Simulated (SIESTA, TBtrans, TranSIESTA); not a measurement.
# Sb chain with one bond drawn out by 0.3 Å: electron transport, first of a series, part 2 of 5

How does the conductance change along a series of junctions, the first being Sb chain with one bond drawn out by 0.3 Å? The current runs along the third cell vector; the first and last atoms are layers of the leads.

SIESTA 5.4.2, TranSIESTA 5.4.2 and TBtrans 5.4.2; PBEsol, numerical atomic orbitals (SZP), PseudoDojo norm-conserving files converted to PSML; Green functions with half-infinite leads (the session's first sound run).

So far. Step 2 (One principal layer of the lead): SIESTA lists orbital radii in bohr. The longest on the lead's atoms, 6.78 bohr, is 3.59 Å, so two such orbitals overlap up to 7.17 Å; the nearest atoms of layers two apart are 11.00 Å apart. The projectors of the pseudopotentials let the Hamiltonian reach a little farther than the overlap. Step 3 (The junction at zero bias, case stretch 0.3 Å): The open region is not held to a fixed charge; it ends 0.016 electron under neutrality, which is small.

## Step 4: Transmission at zero bias, case stretch 0.3 Å

This step: PBEsol, numerical atomic orbitals (SZP), PseudoDojo norm-conserving files converted to PSML; open system by non-equilibrium Green functions (TBtrans 5.4.2).

T(E) comes from the Green function of the saved Hamiltonian with both leads attached, energy by energy.

TBT.fdf reads:

```
TS.Voltage 0 eV
%block TBT.k
  1 0 0 0.0
  0 1 0 0.0
  0 0 1 0.0
%endblock TBT.k
%block TBT.Contour.line
  from -2.0125 eV to 2.0125 eV
  delta 0.025 eV
  method mid-rule
%endblock TBT.Contour.line
TBT.T.Bulk true
TBT.DOS.Gf true
TBT.T.Eig 3
TBT.Elecs.Eta 0.0001 eV
TBT.DOS.A true
TBT.Current.Orb true
%include DEV.fdf
```

On the command line:

```bash
$ OMP_NUM_THREADS=1 mpirun -n 4 tbtrans TBT.fdf > s0.tbt0.out
```

What it wrote:

```text
[set-up: chosen lines alone; mixer, timer, moment and ruler lines and repeats of a warning are left out throughout]
                           *  WELCOME TO TBtrans  *
reinit: Reading from file TBT.fdf
reinit: System Label: DEV
tbt: Number of transport k-points = 1
tbt: Electronic temperature (reference)             =  300.0000 K
tbt: No applied bias
tbt:           >> Electrodes <<
tbt: >> Left
tbt:   Chemical shift                               =    0.000000 eV
tbt:   Electronic temperature                       =  300.000000 K
tbt:   Electrode self-energy imaginary Eta          =  0.1000E-03 eV
tbt: >> Right
tbt:   Chemical shift                               =    0.000000 eV
tbt:   Electronic temperature                       =  300.000000 K
tbt:   Electrode self-energy imaginary Eta          =  0.1000E-03 eV
ts:              >> TBtrans contour <<
 Left principal cell is perfect!
 Right principal cell is perfect!
Region (4): [A]-device
  [ 4 -- 7 ]
  [ 1 -- 3 ]
  [ 4 -- 5 ]
  [ 8 -- 10 ]
  [ 6 -- 7 ]
Region (3): [TRI] device region
tbt: [memory] sum of electrode and sparse: 432.906 kB
tbt: Estimated file size of DEV.TBT.nc: 1.650 MB
[...]
Currents (ensure entire Fermi function window):
Left -> Right, V [V] / I [A]:  0.00000     V /  0.00000     A
Left -> Right, V [V] / P [W]:  0.00000     V /  0.00000     W
```

Run time: 0.99 s. Hardware: 4 MPI ranks of Arm Neoverse V2, shared host; peak memory 0.18 GiB.

Numbers from this step:

- transmission at the Fermi level: 2.723
- open channels of the lead: 2.999
- conductance: 2.723 G₀
- thermopower: -0.3256 μV/K

One spin. Table of transmission by energy, zero at the Fermi level:

| energy (eV) | transmission |
| --- | --- |
| -2.000 | 0.935 |
| -1.900 | 0.936 |
| -1.800 | 0.938 |
| -1.700 | 0.939 |
| -1.600 | 1.04 |
| -1.500 | 1.60 |
| -1.400 | 1.84 |
| -1.300 | 1.99 |
| -1.200 | 2.11 |
| -1.100 | 2.22 |
| -1.000 | 2.31 |
| -0.900 | 2.39 |
| -0.800 | 2.45 |
| -0.700 | 2.51 |
| -0.600 | 2.56 |
| -0.500 | 2.60 |
| -0.400 | 2.64 |
| -0.300 | 2.67 |
| -0.200 | 2.69 |
| -0.100 | 2.71 |
| 0.000 | 2.72 |
| 0.100 | 2.73 |
| 0.200 | 2.74 |
| 0.300 | 2.74 |
| 0.400 | 2.75 |
| 0.450 | 2.75 |
| 0.500 | 2.75 |
| 0.600 | 2.74 |
| 0.700 | 2.74 |
| 0.800 | 2.73 |
| 0.900 | 2.73 |
| 1.000 | 2.72 |
| 1.100 | 2.70 |
| 1.200 | 2.69 |
| 1.300 | 2.67 |
| 1.400 | 2.64 |
| 1.500 | 2.60 |
| 1.600 | 2.55 |
| 1.700 | 2.47 |
| 1.800 | 2.33 |
| 1.900 | 2.02 |
| 2.000 | 0.964 |

Mulliken DOS an atom, one spin over height of the atomic layer and energy from the Fermi level.

Values in states/eV, 22 rows by 4 columns, each cell a mean:
```
0.72 0.46 0.46 0.72
0.81 0.55 0.55 0.81
0.69 0.51 0.51 0.69
0.61 0.50 0.50 0.61
0.55 0.49 0.49 0.55
0.50 0.49 0.49 0.50
0.45 0.50 0.50 0.45
0.41 0.51 0.51 0.41
0.38 0.53 0.53 0.38
0.35 0.54 0.54 0.35
0.33 0.57 0.57 0.33
0.32 0.60 0.60 0.32
0.32 0.63 0.63 0.32
0.34 0.67 0.67 0.34
0.40 0.72 0.72 0.40
0.51 0.77 0.77 0.51
0.70 0.83 0.83 0.70
0.98 0.89 0.89 0.98
1.40 0.95 0.95 1.40
1.23 0.69 0.69 1.23
0.07 0.09 0.09 0.07
0.07 0.09 0.09 0.07
```
Columns: height of the atomic layer (Å) from 9.62 to 18.2 (not evenly spaced); rows upwards: energy from the Fermi level (eV) from -2 to 2.

One spin. Open channels of the lead against energy, zero at the Fermi level:

| energy (eV) | open channels of the lead |
| --- | --- |
| -2.000 | 1.000 |
| -1.900 | 1.000 |
| -1.800 | 1.000 |
| -1.700 | 1.000 |
| -1.600 | 2.99 |
| -1.500 | 3.00 |
| -1.400 | 3.00 |
| -1.300 | 3.00 |
| -1.200 | 3.00 |
| -1.100 | 3.00 |
| -1.000 | 3.00 |
| -0.900 | 3.00 |
| -0.800 | 3.00 |
| -0.700 | 3.00 |
| -0.600 | 3.00 |
| -0.500 | 3.00 |
| -0.400 | 3.00 |
| -0.300 | 3.00 |
| -0.200 | 3.00 |
| -0.100 | 3.00 |
| 0.000 | 3.00 |
| 0.100 | 3.00 |
| 0.200 | 3.00 |
| 0.300 | 3.00 |
| 0.400 | 3.00 |
| 0.500 | 3.00 |
| 0.600 | 3.00 |
| 0.700 | 3.00 |
| 0.800 | 3.00 |
| 0.900 | 3.00 |
| 1.000 | 3.00 |
| 1.100 | 3.00 |
| 1.200 | 3.00 |
| 1.300 | 3.00 |
| 1.400 | 3.00 |
| 1.500 | 3.00 |
| 1.600 | 3.00 |
| 1.700 | 3.00 |
| 1.800 | 3.00 |
| 1.900 | 3.00 |
| 2.000 | 1.00 |

One spin; device region. Table of density of states, device by energy, zero at the Fermi level; read off at these points:

| energy (eV) | density of states, device (states/eV) |
| --- | --- |
| -2.00 | 0.328 |
| -1.80 | 0.323 |
| -1.60 | 3.22 |
| -1.52 | 5.36 |
| -1.40 | 4.82 |
| -1.20 | 3.76 |
| -1.00 | 3.00 |
| -0.80 | 2.49 |
| -0.60 | 2.17 |
| -0.40 | 1.97 |
| -0.20 | 1.86 |
| 0.00 | 1.80 |
| 0.20 | 1.78 |
| 0.40 | 1.79 |
| 0.60 | 1.83 |
| 0.80 | 1.89 |
| 1.00 | 1.97 |
| 1.20 | 2.08 |
| 1.40 | 2.24 |
| 1.60 | 2.46 |
| 1.80 | 2.82 |
| 1.90 | 3.01 |
| 2.00 | 0.273 |

Table of eigenchannel transmission by energy, zero at the Fermi level:

| energy (eV) | channel 1 | channel 2 = channel 3 |
| --- | --- | --- |
| -2.000 | 0.935 | 3.7e-12 |
| -1.900 | 0.936 | 1.6e-11 |
| -1.800 | 0.938 | 9.8e-11 |
| -1.700 | 0.939 | 1.4e-9 |
| -1.600 | 0.941 | 0.0511 |
| -1.500 | 0.942 | 0.328 |
| -1.400 | 0.943 | 0.447 |
| -1.300 | 0.944 | 0.524 |
| -1.200 | 0.945 | 0.585 |
| -1.100 | 0.946 | 0.636 |
| -1.000 | 0.947 | 0.680 |
| -0.900 | 0.948 | 0.719 |
| -0.800 | 0.949 | 0.753 |
| -0.700 | 0.950 | 0.781 |
| -0.600 | 0.951 | 0.806 |
| -0.500 | 0.952 | 0.827 |
| -0.400 | 0.953 | 0.843 |
| -0.300 | 0.954 | 0.857 |
| -0.200 | 0.954 | 0.868 |
| -0.100 | 0.955 | 0.877 |
| 0.000 | 0.956 | 0.884 |
| 0.100 | 0.956 | 0.888 |
| 0.200 | 0.957 | 0.892 |
| 0.300 | 0.958 | 0.894 |
| 0.400 | 0.958 | 0.894 |
| 0.500 | 0.959 | 0.894 |
| 0.600 | 0.959 | 0.893 |
| 0.700 | 0.960 | 0.890 |
| 0.800 | 0.960 | 0.887 |
| 0.900 | 0.961 | 0.883 |
| 1.000 | 0.961 | 0.878 |
| 1.100 | 0.962 | 0.871 |
| 1.200 | 0.962 | 0.863 |
| 1.300 | 0.962 | 0.852 |
| 1.400 | 0.963 | 0.838 |
| 1.500 | 0.963 | 0.820 |
| 1.600 | 0.963 | 0.793 |
| 1.700 | 0.963 | 0.752 |
| 1.800 | 0.964 | 0.681 |
| 1.900 | 0.964 | 0.528 |
| 2.000 | 0.964 | 5.8e-6 |

The conductance is 2.72 G0. The largest eigenchannels at the Fermi level pass 0.96, 0.88 and 0.88. By hand: With G0 = 2e²/h = 77.48 µS, G = 2.72 × 77.48 µS = 211 µS, a resistance of 4.74 kΩ. Mott's formula S = −(π²k²T/3e) d ln T/dE has the factor 7.33 µV/K × eV at 300 K; T(−0.05 eV) = 2.716 and T(+0.05 eV) = 2.729 give a slope of 0.0442 per eV and S ≈ -0.324 µV/K, against -0.326 from the full integral. The shot noise follows from the channels: F = ΣT(1 − T)/ΣT = 0.248 / 2.72 = 0.091.

## Step 5: Self-consistent junction under bias, case stretch 0.3 Å

This step: PBEsol, numerical atomic orbitals (SZP), PseudoDojo norm-conserving files converted to PSML; open system by non-equilibrium Green functions (TranSIESTA 5.4.2).

The lower lead's level is set to +0.25 eV and the upper one's to -0.25 eV. The run starts from the density of the voltage before, since a large jump in bias often fails to converge.

DEV.fdf reads:

```
SystemLabel DEV
NumberOfAtoms 10
NumberOfSpecies 1
%block ChemicalSpeciesLabel
  1 51 Sb
%endblock ChemicalSpeciesLabel
LatticeConstant 1.0 Ang
%block LatticeVectors
  9.000000 0.000000 0.000000
  0.000000 9.000000 0.000000
  0.000000 0.000000 27.800000
%endblock LatticeVectors
AtomicCoordinatesFormat Ang
%block AtomicCoordinatesAndAtomicSpecies
  4.500000 4.500000 1.375000 1
  4.500000 4.500000 4.125000 1
  4.500000 4.500000 6.875000 1
  4.500000 4.500000 9.625000 1
  4.500000 4.500000 12.375000 1
  4.500000 4.500000 15.425000 1
  4.500000 4.500000 18.175000 1
  4.500000 4.500000 20.925000 1
  4.500000 4.500000 23.675000 1
  4.500000 4.500000 26.425000 1
%endblock AtomicCoordinatesAndAtomicSpecies
XC.Functional GGA
XC.Authors PBEsol
PAO.BasisSize SZP
PAO.EnergyShift 0.01 Ry
PAO.SplitNorm 0.15
Mesh.Cutoff 250 Ry
ElectronicTemperature 300 K
Spin non-polarized
MaxSCFIterations 120
SCF.MustConverge true
SCF.DM.Tolerance 0.002
SCF.H.Tolerance 0.03 eV
TS.SCF.DM.Tolerance 0.0001
TS.SCF.H.Tolerance 3.675e-04 Ry
SCF.Mixer.Method Pulay
SCF.Mixer.Weight 0.1
SCF.Mixer.History 4
WriteMullikenPop 1
%block kgrid.MonkhorstPack
  1 0 0 0.0
  0 1 0 0.0
  0 0 6 0.0
%endblock kgrid.MonkhorstPack
%block TS.Elecs
  Left
  Right
%endblock TS.Elecs
%block TS.Elec.Left
  HS ELEC.TSHS
  DM-init bulk
  chemical-potential Left
  semi-inf-direction -A3
  electrode-position 1
  bulk true
  Eta 0.0001 eV
  Out-of-core true
  tbt.Out-of-core false
%endblock TS.Elec.Left
%block TS.Elec.Right
  HS ELEC.TSHS
  DM-init bulk
  chemical-potential Right
  semi-inf-direction +A3
  electrode-position end -1
  bulk true
  Eta 0.0001 eV
  Out-of-core true
  tbt.Out-of-core false
%endblock TS.Elec.Right
%block TS.ChemPots
  Left
  Right
%endblock TS.ChemPots
%block TS.ChemPot.Left
  mu V/2
  contour.eq
    begin
      C-Left
      T-Left
    end
%endblock TS.ChemPot.Left
%block TS.Contour.C-Left
  part circle
  from -50.0 eV + V/2 to -10 kT + V/2
  points 25
  method g-legendre
%endblock TS.Contour.C-Left
%block TS.Contour.T-Left
  part tail
  from prev to inf
  points 10
  method g-fermi
%endblock TS.Contour.T-Left
%block TS.ChemPot.Right
  mu -V/2
  contour.eq
    begin
      C-Right
      T-Right
    end
%endblock TS.ChemPot.Right
%block TS.Contour.C-Right
  part circle
  from -50.0 eV - V/2 to -10 kT - V/2
  points 25
  method g-legendre
%endblock TS.Contour.C-Right
%block TS.Contour.T-Right
  part tail
  from prev to inf
  points 10
  method g-fermi
%endblock TS.Contour.T-Right
TS.Elecs.Neglect.Principal true
TS.Contours.Eq.Pole 2.5 eV
%block TS.Contours.nEq
  neq
%endblock TS.Contours.nEq
%block TS.Contour.nEq.neq
  part line
  from -|V|/2 - 5 kT to |V|/2 + 5 kT
  delta 0.02 eV
  method mid-rule
%endblock TS.Contour.nEq.neq
SaveElectrostaticPotential true
DM.UseSaveDM true
SolutionMethod transiesta
TS.Voltage 0.5 eV
TS.SCF.dQ.Converge false
TS.Contours.nEq.Eta 0.005 eV
```

On the command line:

```bash
$ OMP_NUM_THREADS=1 mpirun -n 4 siesta DEV.fdf > s0.scf0.5.out
```

What it wrote:

```text
[set-up: chosen lines alone; mixer, timer, moment and ruler lines and repeats of a warning are left out throughout]
                           *  WELCOME TO SIESTA  *
reinit: Reading from file DEV.fdf
reinit: System Label: DEV
Semicore shell(s) with 10 electrons included in the valence for Sb
# WARNING: This information might be incomplete!
siesta: System type = chain
initatomlists: Number of atoms, orbitals, and projectors:     10   140   180
redata: Spin configuration                          = none
redata: Mesh Cutoff                                 =   250.0000 Ry
redata: Max. number of SCF Iter                     =      120
Total number of electrons:   150.000000
siesta: k-grid: Number of k-points = 4
ts: Voltage                                         =    0.5000 Volts
ts: Electronic temperature                          =  300.000000 K
ts: Solution method                                 =    BTD
ts:           >> Electrodes <<
ts: >> Left
ts:   Semi-infinite direction for electrode         = negative wrt. E3
ts:   Chemical shift                                =    0.250000 eV
ts:   Electronic temperature                        =  300.000000 K
ts:   Bulk H, S in electrode region                 =    T
ts: >> Right
ts:   Semi-infinite direction for electrode         = positive wrt. E3
ts:   Chemical shift                                =   -0.250000 eV
ts:   Electronic temperature                        =  300.000000 K
ts:   Bulk H, S in electrode region                 =    T
ts:            >> Residual contour <<
ts:    Number of poles                              =   16
ts:    Number of poles                              =   16
ts:          >> Equilibrium contour <<
ts:         >> non-Equilibrium contour <<
 Left principal cell is perfect!
 Right principal cell is perfect!
Attempting to read DM, EDM from TSDE file... Succeeded...
                     *  WELCOME TO TRANSIESTA  *
InitMesh: MESH = 90 x 90 x 270 = 2187000
InitMesh: Mesh cutoff (required, used) =   250.000   260.699 Ry
[...]
transiesta: Charge distribution, target =    150.00000
Total charge                  [Q]  :    149.98450
Device                        [D]  :     59.13474
Left                          [E1] :    44.13194
Left                 / device [C1] :     0.85891
Right                         [E2] :    44.13194
Right                / device [C2] :     0.85891
Other                         [O]  :      0.86806
Excess charge                [dQ]  : -1.55043E-02
ts-q:         D        E1        C1        E2        C2         dQ
ts-q:    59.139    44.132     0.879    44.132     0.825 -0.253E-01
[...]
iscf     Eharris(eV)        E_KS(eV)     FreeEng(eV)     dDmax    Ef(eV) dHmax(eV)
ts-scf:    1   -30222.108900   -30222.363889   -30222.363889  0.063886 -4.561838  0.268213
ts-q:    59.151    44.132     0.875    44.132     0.830 -0.123E-01
ts-scf:    2   -30222.527136   -30222.446554   -30222.446554  0.013222 -4.561838  0.210793
ts-q:    59.131    44.132     0.871    44.132     0.834 -0.321E-01
ts-scf:    3   -30222.273424   -30222.361300   -30222.361300  0.006473 -4.561838  0.193198
ts-q:    59.145    44.132     0.866    44.132     0.841 -0.155E-01
ts-scf:    4   -30222.562641   -30222.461562   -30222.461562  0.006614 -4.561838  0.076285
ts-q:    59.142    44.132     0.863    44.132     0.845 -0.172E-01
ts-scf:    5   -30222.462301   -30222.462041   -30222.462041  0.002102 -4.561838  0.033787
ts-q:    59.142    44.132     0.862    44.132     0.847 -0.174E-01
ts-scf:    6   -30222.466223   -30222.463994   -30222.463994  0.000655 -4.561838  0.012943
ts-q:    59.142    44.132     0.862    44.132     0.847 -0.176E-01
ts-scf:    7   -30222.459636   -30222.461856   -30222.461856  0.000337 -4.561838  0.006995
ts-q:    59.141    44.132     0.862    44.132     0.847 -0.184E-01
ts-scf:    8   -30222.451256   -30222.456590   -30222.456590  0.000261 -4.561838  0.004504
ts-q:    59.142    44.132     0.862    44.132     0.847 -0.178E-01
ts-scf:    9   -30222.463732   -30222.460133   -30222.460133  0.000150 -4.561838  0.004086
ts-q:    59.141    44.132     0.862    44.132     0.847 -0.180E-01
ts-scf:   10   -30222.455299   -30222.457727   -30222.457727  0.000148 -4.561838  0.001300
ts-q:    59.141    44.132     0.862    44.132     0.847 -0.180E-01
ts-scf:   11   -30222.456966   -30222.457347   -30222.457347  0.000055 -4.561838  0.000731
SCF Convergence by DM+H criterion
max |DM_out - DM_in|         :     0.0000552452
max |H_out - H_in|      (eV) :     0.0007311437
     Q(TS) - Q(dev)          :    -0.0180277369
SCF cycle converged after 11 iterations
[...]
siesta: E_KS(eV) =           -24673.6711
[...]
Max    0.882333    constrained
[...]
Max    0.882333    constrained
[...]
transiesta: Charge distribution, target =    150.00000
Total charge                  [Q]  :    149.98197
Device                        [D]  :     59.14139
Left                          [E1] :    44.13194
Left                 / device [C1] :     0.86180
Right                         [E2] :    44.13194
Right                / device [C2] :     0.84683
Other                         [O]  :      0.86806
Excess charge                [dQ]  : -1.80277E-02
[...]
siesta: Final energy (eV):
siesta:  Band Struct. =   -3762.815513
siesta:       Kinetic =   14457.020538
siesta:       Hartree =   15903.242344
siesta:         Edftu =       0.000000
siesta:       Eso     =       0.000000
siesta:    Ext. field =       0.000000
siesta:         Exch. =   -5732.572355
siesta:         Corr. =    -375.019944
siesta:     Bulk bias =       0.000000
siesta:   Exch.-corr. =   -6107.592298
siesta:  Ion-electron =  -46285.091614
siesta:       Ion-ion =   -2641.250037
siesta:       Ekinion =       0.000000
siesta: D3 dispersion =       0.000000
siesta:         Total =  -24673.671068
ts:         E-dN  =       0.062446
ts:     Band Stru =   -1509.831911
ts:       Kinetic =    5787.429526
ts:      Ion-elec =  -43164.286882
ts:         Total =  -30222.457347
siesta:         Fermi =      -4.561838
siesta: Atomic forces (eV/Ang):
siesta:      1    0.000000    0.000000   -0.168527
siesta:      2    0.000000    0.000000    0.037173
siesta:      3   -0.000000   -0.000000    0.314565
siesta:      4   -0.000000    0.000000    0.153219
siesta:      5    0.000000   -0.000000    0.646607
siesta:      6   -0.000000    0.000000   -0.589297
siesta:      7   -0.000000    0.000000   -0.882333
siesta:      8    0.000000   -0.000000    0.625615
siesta:      9    0.000000    0.000000   -0.018879
siesta:     10   -0.000000    0.000000   -0.185886
siesta: ----------------------------------------
siesta:    Tot   -0.000000    0.000000   -0.067744
[...]
WARNING: BASIS_ENTHALPY and BASIS_HARRIS_ENTHALPY files are deprecated. They will be removed in future releases.
[...]
Mulliken Atomic Populations:
Atom #   charge [q] valence [e]  Species
     1    -0.000000   15.000000  Sb
     2    -0.000162   15.000162  Sb
     3     0.003288   14.996712  Sb
     4     0.004092   14.995908  Sb
     5    -0.002324   15.002324  Sb
     6     0.006326   14.993674  Sb
     7    -0.003803   15.003803  Sb
     8     0.010683   14.989317  Sb
     9    -0.000071   15.000071  Sb
    10    -0.000000   15.000000  Sb
--------------------
 Total     0.018028
[...]
dhscf: Vacuum level (max, mean) =    0.302534    0.017944 eV
[...]
Job completed
Job completed
```

Run time: 7.1 s. Hardware: 4 MPI ranks; peak memory 0.84 GiB.

This step gave:

* excess charge of the open region: -0.018 e

Electrostatic, mean over the points within 1.5 Å of the atoms' projections. The potential energy less that at 0 V, bias 0.5 V by z:

| z (Å) | potential energy less that at 0 V, bias 0.5 V (eV) |
| --- | --- |
| 0 | 0.250 |
| 1 | 0.237 |
| 2 | 0.224 |
| 3 | 0.212 |
| 4 | 0.200 |
| 5 | 0.192 |
| 6 | 0.192 |
| 7 | 0.207 |
| 8 | 0.176 |
| 9 | 0.0753 |
| 10 | 7.2e-4 |
| 11 | 0.0136 |
| 12 | 0.0549 |
| 13 | 0.0434 |
| 14 | -0.0275 |
| 15 | -0.0618 |
| 16 | -0.0421 |
| 17 | -0.00323 |
| 18 | -0.00456 |
| 19 | -0.110 |
| 20 | -0.217 |
| 21 | -0.225 |
| 22 | -0.204 |
| 23 | -0.202 |
| 24 | -0.208 |
| 25 | -0.218 |
| 26 | -0.229 |
| 27 | -0.242 |

The open region is not held to a fixed charge; it ends 0.018 electron under neutrality, which is small. Over a third of the bias falls in the electrode layers or within 2 Å of them; a longer scattering region was not tried.

[end of part 2 of 5]

[Logs are printed without paths, hosts, clocks, repeated set-up lines and the standing remarks that a program may print on its own settings, such as how far it seeks lower states.]

[Hosts, paths, dates, database ids (printed as entryN), source tags and the programs' standing remarks are cut or masked in the printed files.]

[The hand estimate by Mott's formula is printed only where it lies within 25 % of the full integral.]
